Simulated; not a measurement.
**InGa5As6 (Ga on 83 % of the In sites, one arrangement): unfolded bands**

How much of the parent's band structure survives the second element in InGa5As6 (Ga on 83 % of the In sites, one arrangement)? Spin–orbit coupling is left out of the bands unless a step names it.

Calculated with an electronic-structure code; DFT, PBE, plane-wave PAW, default files, scalar-relativistic.

Most raw output is cut from this account.

The structure was built from a prototype and need not be the compound's stable phase.

## 1. The structure

It takes space group Cm (No. 8, monoclinic). Conventional cell: a = 6.983 Å, b = 12.095 Å, c = 6.983 Å, α = 90.00°, β = 109.47°, γ = 90.00°. Ga has 4 As at 2.47 Å nearest. Nearest to Ga lie 4 As at 2.47 Å. Nearest to In lie 4 As at 2.47 Å. Nearest to As lie 4 Ga at 2.47 Å. Nearest to As lie 3 Ga at 2.47 Å and 1 In at 2.47 Å. It derives from InAs. How the cell was made: substitutional alloy; site: In; solute: Ga; fraction 0.8333; sites picked by the rule 'clustered', which a small cell need not show; lattice typed at the start. Farther neighbours are not listed.

As a file:

```cif
data_structure
_symmetry_space_group_name_H-M 'Cm'
_symmetry_Int_Tables_number 8
_cell_length_a 6.9829
_cell_length_b 12.0947
_cell_length_c 6.9829
_cell_angle_alpha 90.000
_cell_angle_beta 109.471
_cell_angle_gamma 90.000
_cell_volume 556.01
loop_
_atom_site_label
_atom_site_type_symbol
_atom_site_symmetry_multiplicity
_atom_site_Wyckoff_symbol
_atom_site_fract_x
_atom_site_fract_y
_atom_site_fract_z
_atom_site_occupancy
Ga1 Ga 4 b 0.83333 0.83333 0.00000 1
Ga2 Ga 4 b 0.83333 0.66667 0.50000 1
Ga3 Ga 2 a 0.83333 0.00000 0.50000 1
In1 In 2 a 0.83333 0.50000 0.00000 1
As1 As 4 b 0.70833 0.83333 0.62500 1
As2 As 4 b 0.70833 0.66667 0.12500 1
As3 As 2 a 0.70833 0.00000 0.12500 1
As4 As 2 a 0.70833 0.50000 0.62500 1
```

## 2. Relaxing the atoms

Atoms near a foreign or missing neighbour move off the ideal sites, so they are relaxed first.

The input, input.yaml:

```yaml
crystal:
  lattice:
    - [2.85074375, -2.85074375, -5.7014875]
    - [2.85074375, 5.7014875, 2.85074375]
    - [2.85074375, -2.85074375, 5.7014875]
  atoms:
    - { symbol: Ga, position: [0.6666666667, 0.3333333333, 0.0] }
    - { symbol: Ga, position: [0.5, 0.0, 0.5] }
    - { symbol: Ga, position: [0.8333333333, 0.6666666667, 0.5] }
    - { symbol: Ga, position: [0.0, 0.0, 0.0] }
    - { symbol: In, position: [0.3333333333, 0.6666666667, 0.0] }
    - { symbol: Ga, position: [0.1666666667, 0.3333333333, 0.5] }
    - { symbol: As, position: [0.7916666667, 0.3333333333, 0.375] }
    - { symbol: As, position: [0.625, 0.0, 0.875] }
    - { symbol: As, position: [0.9583333333, 0.6666666667, 0.875] }
    - { symbol: As, position: [0.125, 0.0, 0.375] }
    - { symbol: As, position: [0.4583333333, 0.6666666667, 0.375] }
    - { symbol: As, position: [0.2916666667, 0.3333333333, 0.875] }
kpoints:
  mp_grid: { grid: [6, 6, 4] }
scf:
  occupations: { method: fermi_dirac, width: 0.05 }
  n_extra_bands: 14
hamiltonian:
  xc: pbe
  pseudopotentials: { kind: paw }
output:
  forces: true
relax:
  f_tol: 0.04
  max_steps: 40
```

The run is started by

```console
$ dft run input.yaml --threads 4 --pin off --max-ram 12288MiB --backend cpu --events-out ev --progress --plain --runs-dir out
```

Run time: 79 s. Hardware: 4 threads of Intel Xeon 6975P-C (Granite Rapids), shared host; peak memory 1.5 GiB; 5.1 min of CPU time.

The steps of the relaxation:

```tsv
step	energy less that of the first step (eV)	largest force component (eV/Å)
1	0.0000	0.9468
2	-0.3467	0.2461
3	-0.3691	0.0168
4	-0.3691	0.0168
```

Forces are held to the 2 operations that the run works with; a distortion that breaks them can't arise in this run.

The atoms that moved most (Å):

```tsv
atom	dx	dy	dz	length
As8	0.085	0.073	-0.063	0.129
As12	-0.073	-0.085	-0.063	0.129
As11	0.063	-0.063	0.082	0.121
As9	-0.065	0.065	0.065	0.113
Ga2	0.025	0.027	0.000	0.036
Ga6	-0.027	-0.025	0.000	0.036
As7	0.005	0.014	-0.011	0.018
As10	-0.014	-0.005	-0.011	0.018
```

Numbers from this step:

```
free energy             : -53653.4475 eV
energy at zero smearing : -53653.4473 eV
Fermi energy            : 8.493 eV
gap by band count       : 0.3475 eV
symmetry operations     : 2
```

The relaxation ends 31 meV an atom lower, with a largest force component of 0.017 eV/Å.

## 3. Unfolding onto the small cell

The supercell folds the bands of 6 small cells together. Projecting each state on the small cell's wave vectors undoes that and gives the initial-state part of what angle-resolved photoemission maps, without matrix elements.

The input, input.yaml:

```yaml
crystal:
  lattice:
    - [2.85074375, -2.85074375, -5.7014875]
    - [2.85074375, 5.7014875, 2.85074375]
    - [2.85074375, -2.85074375, 5.7014875]
  atoms:
    - { symbol: Ga, position: [0.6676470909, 0.3346990813, 0.0005404206] }
    - { symbol: Ga, position: [0.5028030177, 0.0060101172, 0.4998630174] }
    - { symbol: Ga, position: [0.832923193, 0.6666666667, 0.4995143252] }
    - { symbol: Ga, position: [-0.0003853238, -0.001365748, 0.0005404206] }
    - { symbol: In, position: [0.3335410186, 0.6666666667, -0.0002527998] }
    - { symbol: Ga, position: [0.1634595672, 0.3273232161, 0.4998630174] }
    - { symbol: As, position: [0.7929382435, 0.3355287146, 0.3732236251] }
    - { symbol: As, position: [0.6407458182, 0.0184930501, 0.8704877854] }
    - { symbol: As, position: [0.9411960384, 0.6666666667, 0.869294402] }
    - { symbol: As, position: [0.1240761956, -0.0021953813, 0.3732236251] }
    - { symbol: As, position: [0.462135706, 0.6666666667, 0.3932143755] }
    - { symbol: As, position: [0.2889194348, 0.3148402832, 0.8704877854] }
kpoints:
  mp_grid: { grid: [6, 6, 4] }
scf:
  occupations: { method: fermi_dirac, width: 0.05 }
  n_extra_bands: 15
hamiltonian:
  xc: pbe
  pseudopotentials: { kind: paw }
output:
  forces: true
  stress: true
  efg: { contact_densities: true }
  dos:
    projected: true
    de: 0.05
    e_range: [-30, 12]
    method: { smearing: { sigma: 0.1, scheme: gaussian } }
  eigenstates:
    kpoints:
      - [0.0, 0.0, 0.0]
      - [0.1, -0.05, -0.1]
      - [0.2, -0.1, -0.2]
      - [0.3, -0.15, -0.3]
      - [0.4, -0.2, -0.4]
      - [0.5, -0.25, -0.5]
      # [... 34 more points ...]
      - [0.125, -0.375, 0.125]
      - [0.0625, -0.4375, 0.0625]
    e_range: [-9.0, 4.0]
    unfold: { supercell_matrix: [[-2, 0, 1], [1, 0, 1], [0, 2, -1]] }
```

Elapsed: 65 s, on 4 threads; peak memory 1.9 GiB; 4.2 min of CPU time.

Numbers from this step:

* pressure: 4.100 GPa
* gap on the k-mesh: 0.3475 eV
* zero of energy: valence-band maximum
* share of occupied states in no projected shell: 0.0021 of the occupied states in the window

A(k,E), total over k along the path and E. Zero: valence-band maximum.

Ten even steps from '0' (0.01 eV⁻¹) to '9' (2.89 eV⁻¹), each cell a mean:
```
123320000100010111100000110110
013222002002333100000000100040
022323332232001310010000100033
110123553110000120232112000015
210001110000000022211331000001
510000000000000025100000000000
950000000000001469731000000000
254100000000023342356421000000
024400000000221211112564100000
021541000013102110200013210000
002146432331011100100001220013
001112564100020200010000122256
001100012211311000010000135631
000200000233102000001000012100
000010000000011000001000000000
000020000000020000002000000000
000012000000210000000100000000
000001101112100000000211111100
000000222332000000000023223332
000000011000000000000000000011
000000000000000000000000000000
000000000000000000000000000000
```
Columns: k along the path (Å⁻¹) from 0 to 4.95 (not evenly spaced); rows upwards: E (eV) from -8.49 to 3.34.

Peaks of A(k,E) at the labelled points: for each region the eleven nearest the zero at most, each over 6 % of that point's highest, and the highest may be left out; weight and spread sum the levels within three half widths or 0.3 eV, so near peaks share levels. Peaks of the spectral function:

```tsv
point	weight on	E (eV)	A (1/eV)	weight near the peak	rms spread of levels (eV)
Γ	total	-0.01	4.866	3.74	0.154
X	total	-6.81	1.361	0.847	0.025
X	total	-6.07	0.328	0.149	0.132
X	total	-2.69	2.873	1.909	0.086
X	total	1.47	2.11	1.918	0.154
X	total	1.65	2.109	1.881	0.134
U	total	-6.67	1.214	0.845	0.104
U	total	-5.79	0.336	0.198	0.221
U	total	-3.83	1.575	0.974	0.02
U	total	-2.27	1.511	0.926	0.019
U	total	1.91	1.408	0.879	0.039
K	total	-6.65	1.233	0.805	0.057
K	total	-5.99	0.4	0.346	0.282
K	total	-3.81	1.582	0.981	0.042
K	total	-2.27	1.363	0.991	0.146
K	total	1.97	1.544	0.984	0.049
L	total	-6.53	1.41	0.968	0.087
L	total	-1.07	2.649	1.896	0.151
L	total	0.97	1.522	0.949	0.061
W	total	-6.65	1.279	0.947	0.197
W	total	-3.43	2.612	1.927	0.094
```

Edge weights, by row:

```tsv
state (among the solved points)	E (eV)	k1	k2	k3	weight
valence top	0	0	0	0	0.949
valence top	0	0	0.5	0	0.014
conduction bottom	0.347	0	0	0	0.894
conduction bottom	0.347	0	0.5	0	0.078
```

The DOS has structure finer than the step of the table below, so its rows give means over 1 eV, whole bins alone (the curve runs from -16.7 to 4.48 eV). Peaks (eV: height): total -14.8: 186; As 4p -3.6: 4.87, -2.4: 6.58, -1.8: 6.25, -0.9: 4.78; Ga 4p -3.6: 2.55, -2.6: 2.98, 2.4: 2.56, 4.3: 5.17; As 4s -14.9: 1.54, -10.3: 6.31, 2.4: 1.15; Ga 4s -10.8: 0.834, -6.5: 4.64, 2.4: 1.91.

DOS against E, zero at the valence-band maximum; means over each step; 7 of 9 lines; values in states/eV/cell:

```tsv
E (eV)	total	As 4p	Ga 4p	As 4s	Ga 4s	In 5p	In 5s
-16	0	0	0	0	0	0	0
-15	51.3	0.172	0.0556	0.354	0.0144	0.0107	0.00210
-14	8.71	0.0451	0.0112	0.0607	0.00425	0.00300	2.6e-5
-13	0.124	0.00165	0.00580	0.0701	0.0383	0.00142	0.00557
-12	2.32	0.0803	0.312	1.23	0.502	0.0727	0.0529
-11	6.31	0.176	1.15	3.74	0.690	0.181	0.102
-10	3.25	0.0315	0.656	2.16	0.0936	0.119	0.0239
-9	0	0	0	0	0	0	0
-8	0	0	0	0	0	0	0
-7	2.13	0.923	0.0912	0.0576	1.01	0.0146	0.0141
-6	5.91	2.57	0.432	0.364	2.00	0.0716	0.409
-5	2.16	0.964	0.174	0.275	0.481	0.0168	0.226
-4	3.36	1.83	0.846	0.192	0.268	0.119	0.0736
-3	7.58	4.52	2.17	0.163	0.256	0.319	0.0790
-2	8.70	5.67	2.18	0.119	0.185	0.396	0.0530
-1	5.41	3.92	0.985	0.0390	0.0571	0.321	0.0145
0	0.754	0.600	0.0904	0.00734	0.00969	0.0310	0.00125
1	0.521	0.0894	0.130	0.105	0.144	0.0158	0.0146
2	6.55	1.63	1.76	0.814	1.28	0.314	0.224
3	6.98	1.94	1.82	0.683	1.06	0.404	0.328
```

Simulated valence spectra by photon energy, shown to 13 eV, since a deeper line would dwarf them at some energies; the 100 % can be that line's tail at the edge; this run's widths, added to any smearing of the DOS itself: Gaussian 0.3 eV, Lorentzian 0.05 eV plus 0.08 an eV of depth. Intensity against binding energy, zero at the valence-band maximum; values in % of the maximum within 13 eV:

```tsv
binding energy (eV)	21.2 eV	100 eV	1486.7 eV	5414.7 eV
-1.0	1.29	1.52	2.01	1.46
-0.5	2.04	1.68	2.49	1.93
0.0	10.1	2.42	6.53	5.88
0.5	37.3	4.68	20.2	19.5
1.0	73.3	7.57	38.5	38.3
1.5	92.4	9.24	49.1	49.9
2.0	98.5	9.99	53.4	55.3
2.5	99.6	10.4	55.4	58.4
3.0	73.7	8.81	43.4	47.1
3.5	64.6	8.39	39.2	42.9
4.0	30.7	6.47	23.7	28.5
4.5	16.3	5.83	17.3	22.7
5.0	19.2	6.97	22.0	30.6
5.5	26.4	8.61	29.8	42.9
6.0	34.9	10.6	39.1	57.2
6.5	36.9	11.6	42.4	61.6
7.0	14.1	8.37	20.1	26.0
7.5	4.85	7.64	11.7	11.9
8.0	2.64	8.40	10.9	9.81
8.5	1.89	9.77	12.2	10.9
9.0	1.70	11.9	15.4	15.0
9.5	2.13	15.4	22.9	26.2
10.0	4.02	22.7	42.6	59.0
10.5	6.32	31.6	65.6	97.0
11.0	5.35	35.6	66.9	92.8
11.5	-	39.4	60.7	71.2
12.0	-	48.2	60.5	54.6
12.5	-	65.6	70.3	44.3
```

Maxima picked by a test of local sharpness, so broad peaks and shoulders can be missing; peaks within 0.45 eV of a curve's cut are left out. Valence peaks, by row:

```tsv
photon energy (eV)	binding energy (eV)	height (% of the maximum within 13 eV)	main shell	its share (%)
21.2	10.59	6.428	Ga 4p	58.32
21.2	6.344	39.23	As 4p	94.29
21.2	2.494	99.99	As 4p	87.62
21.2	1.844	100	As 4p	89.03
100	14.79	842.1	Ga 3d	97.55
100	6.394	11.82	Ga 3d	43.75
100	2.494	10.38	As 4p	47.3
1487	14.69	663.1	Ga 3d	73.32
1487	10.74	68.61	As 4s	54.1
1487	6.344	44.36	As 4p	37.5
1487	2.494	55.53	As 4p	70.91
1487	1.894	53.96	As 4p	73.98
5415	14.59	211.5	Ga 3d	48.11
5415	10.69	100	As 4s	79.84
5415	6.344	64.92	Ga 4s	52.36
5415	2.494	58.59	As 4p	66.28
5415	1.894	55.73	As 4p	70.63
```

Shapes are the site's partial DOS without matrix elements, which overweights lines from ligand s bands. Table of intensity by emission energy less the core level's binding energy, zero at the valence-band maximum; read off at these points; 7 of 10 lines; values in % of the unpolarised maximum:

```tsv
emission energy less the core level's binding energy (eV)	Ga K-beta valence	Ga K-beta valence, E along x	Ga K-beta valence, E along y	Ga K-beta valence, E along z	Ga L3-N1	As K-beta valence	As K-beta valence, E along x
-16.50	3.46	3.46	3.46	3.47	1.74	2.20	2.20
-16.00	4.13	4.13	4.13	4.13	2.12	2.56	2.56
-15.50	4.96	4.96	4.96	4.96	2.65	2.97	2.97
-15.00	5.94	5.94	5.94	5.95	3.36	3.37	3.37
-14.50	7.07	7.07	7.07	7.08	4.24	3.65	3.65
-14.00	8.52	8.52	8.52	8.53	5.53	3.81	3.81
-13.50	10.7	10.6	10.6	10.7	7.83	3.98	3.98
-13.00	13.9	13.9	13.9	13.9	12.0	4.27	4.27
-12.50	18.5	18.5	18.5	18.5	18.3	4.73	4.73
-12.00	24.3	24.3	24.3	24.3	24.9	5.32	5.32
-11.50	30.4	30.4	30.4	30.5	29.4	5.98	5.98
-11.00	34.8	34.8	34.8	34.8	29.8	6.61	6.61
-10.72	35.5	35.5	35.5	35.6	27.6	6.96	6.96
-10.50	35.0	35.0	35.0	35.0	24.9	7.23	7.23
-10.00	30.5	30.5	30.5	30.6	18.0	7.97	7.97
-9.50	24.4	24.4	24.4	24.4	13.6	9.07	9.07
-9.00	19.4	19.4	19.4	19.4	12.5	10.8	10.8
-8.50	16.7	16.7	16.7	16.7	14.3	13.4	13.4
-8.00	16.0	16.0	16.0	15.9	20.1	17.4	17.4
-7.50	17.1	17.1	17.1	17.0	34.3	23.2	23.2
-7.00	19.9	19.9	19.9	19.9	64.8	30.8	30.8
-6.50	23.7	23.7	23.7	23.7	96.9	38.2	38.2
-6.00	27.3	27.3	27.3	27.3	92.1	43.1	43.1
-5.50	30.9	30.9	30.9	30.9	67.5	45.7	45.7
-5.00	36.3	36.3	36.3	36.3	47.4	48.5	48.5
-4.50	46.4	46.3	46.3	46.4	34.7	54.4	54.4
-4.00	62.2	62.2	62.2	62.3	28.1	64.7	64.7
-3.50	80.3	80.2	80.2	80.3	24.3	77.7	77.7
-3.00	94.1	94.1	94.1	94.1	21.9	89.9	89.9
-2.50	99.9	99.9	99.9	99.8	19.2	98.0	98.0
-2.42	100.0	100	100	99.9	18.7	98.8	98.7
-2.00	95.8	95.9	95.9	95.6	15.7	99.7	99.6
-1.50	82.9	83.0	83.0	82.6	11.6	93.4	93.4
-1.00	64.8	64.9	64.9	64.6	7.88	79.9	80.0
-0.50	46.3	46.4	46.4	46.3	5.08	62.2	62.2
0.00	31.5	31.5	31.5	31.4	3.36	44.8	44.8
0.50	21.4	21.4	21.4	21.4	2.47	31.2	31.3
1.00	15.2	15.2	15.2	15.2	1.97	22.2	22.2
```

Sums over each group's atoms; left-over states aren't shared out by site. Site centres, by row:

```tsv
group	element	shell	occupied states	centre of occupied part (eV)	centre up to the window's top (eV)
Ga1	Ga	4s	2.227	-7.004	-3.654
Ga1	Ga	4p	3.693	-4.746	-1.458
Ga1	Ga	3d	19.97	-14.69	-14.68
Ga2	Ga	4s	2.253	-6.95	-3.637
Ga2	Ga	4p	3.645	-4.721	-1.272
Ga2	Ga	3d	19.97	-14.76	-14.75
Ga3	Ga	4s	1.125	-6.954	-3.635
Ga3	Ga	4p	1.826	-4.72	-1.273
Ga3	Ga	3d	9.987	-14.75	-14.74
In5	In	5s	1.057	-6.065	-2.552
In5	In	5p	1.676	-4.433	-0.898
In5	In	4d	9.979	-14.27	-14.25
As7	As	4s	2.946	-10.27	-7.909
As7	As	4p	7.082	-3.28	-1.945
As8	As	4s	2.939	-10.2	-7.834
As8	As	4p	7.212	-3.183	-1.977
As9	As	4s	1.467	-10.19	-7.82
As9	As	4p	3.609	-3.181	-1.979
As11	As	4s	1.477	-10.2	-7.842
As11	As	4p	3.6	-3.173	-1.928
```

Window up to 4.5 eV. Shell moments, by row:

```tsv
element	shell	occupied states an atom	centre of occupied part (eV)	rms width of occupied part (eV)	centre up to the window's top (eV)	rms width up to the window's top (eV)
Ga	4s	1.121	-6.972	2.789	-3.643	5.124
Ga	4p	1.833	-4.731	3.726	-1.345	4.887
Ga	3d	9.987	-14.73	0.7339	-14.72	0.8514
In	5s	1.057	-6.065	2.697	-2.552	4.849
In	5p	1.676	-4.433	3.857	-0.898	4.839
In	4d	9.979	-14.27	0.9392	-14.25	1.084
As	4s	1.471	-10.22	2.537	-7.858	5.507
As	4p	3.584	-3.213	2.324	-1.958	3.279
```

Recipe: projected DOS times atomic cross section and asymmetry factor (unpolarised light, 54.7° from the beam), occupied states only, Fermi edge at 300 K, a Lorentzian width of 0.05 eV growing by 0.08 eV per eV of binding energy, and a resolution of 0.3 eV. Curves are cut 10 eV under the photon energy, above any shell that the free atom's threshold puts out of reach, or at the lower edge of the window: 11.2 eV at 21.2 eV, 16.7 eV at 100 eV, 16.7 eV at 1486.7 eV and 16.7 eV at 5414.7 eV. Matrix elements of the solid and inelastic losses aren't modelled, nor non-dipole terms, which matter above 3 keV.

Share of each shell in the spectrum's area (%), by photon energy:

```tsv
shell	21.2 eV	100 eV	1486.7 eV	5414.7 eV
Ga 4s	0.1	0.5	2.5	9.4
Ga 4p	9.9	0.2	1.5	2.5
Ga 3d	0.0	93.9	56.6	22.8
In 5s	0.0	0.1	0.4	1.9
In 5p	1.9	0.0	0.3	1.0
In 4d	0.0	3.1	23.7	22.9
As 4s	0.1	1.2	6.2	24.0
As 4p	88.0	1.1	8.7	15.6
```

Cross sections used, in Mb an electron:

```tsv
shell	21.2 eV	100 eV	1486.7 eV	5414.7 eV
Ga 4s	0.0091	0.038	5.8e-4	4.1e-5
Ga 4p	0.35	0.0097	2.1e-4	6.6e-6
Ga 3d	-	0.81	0.0015	1.1e-5
In 5s	0.0079	0.026	5.0e-4	4.3e-5
In 5p	0.37	0.0074	2.4e-4	1.4e-5
In 4d	-	0.13	0.0031	5.7e-5
As 4s	0.0061	0.057	9.1e-4	6.7e-5
As 4p	1.3	0.021	5.2e-4	1.8e-5
```

States with weight above 0.08 nearest the zero at Γ of the zone, within the window kept, -6.8 to 3.3 eV (levels that the program groups as degenerate share a row):

```tsv
E (eV)	weight, total
-0.03	0.95
-0.01	0.95
0.00	0.95
0.35	0.89
1.05	0.08
```

States with weight above 0.08 nearest the zero at X of the zone, within the window kept, -6.8 to 3.3 eV (levels that the program groups as degenerate share a row):

```tsv
E (eV)	weight, total
-6.81	0.84
-6.06	0.14
-2.69	0.88
-2.69	0.86
-2.42	0.10
1.42	0.94
1.69	0.94
```

States with weight above 0.08 nearest the zero at U of the zone, within the window kept, -6.8 to 3.3 eV (levels that the program groups as degenerate share a row):

```tsv
E (eV)	weight, total
-6.70	0.56
-6.62	0.12
-6.52	0.12
-5.79	0.15
-3.83	0.94
-2.27	0.92
1.90	0.87
2.59	0.10
```

States with weight above 0.08 nearest the zero at K of the zone, within the window kept, -6.8 to 3.3 eV (levels that the program groups as degenerate share a row):

```tsv
E (eV)	weight, total
-6.68	0.63
-6.54	0.17
-5.98	0.17
-3.83	0.57
-3.81	0.41
-2.31	0.62
-2.20	0.13
-2.12	0.17
1.97	0.95
```

The largest force component on a free atom is 0.017 eV/Å, so the atoms are at rest for these settings too.

[end of part 1 of 2]

[Logs are printed without paths, hosts, clocks, repeated set-up lines and the standing remarks that a program may print on its own settings, such as how far it seeks lower states.]

[Hosts, paths, dates, database ids (printed as entryN), source tags and the programs' standing remarks are cut or masked in the printed files.]

[Maps of the electrostatic potential energy from the program leave out the sawtooth potential of an applied field or a dipole correction, so their vacuum need not be flat; work functions include it.]
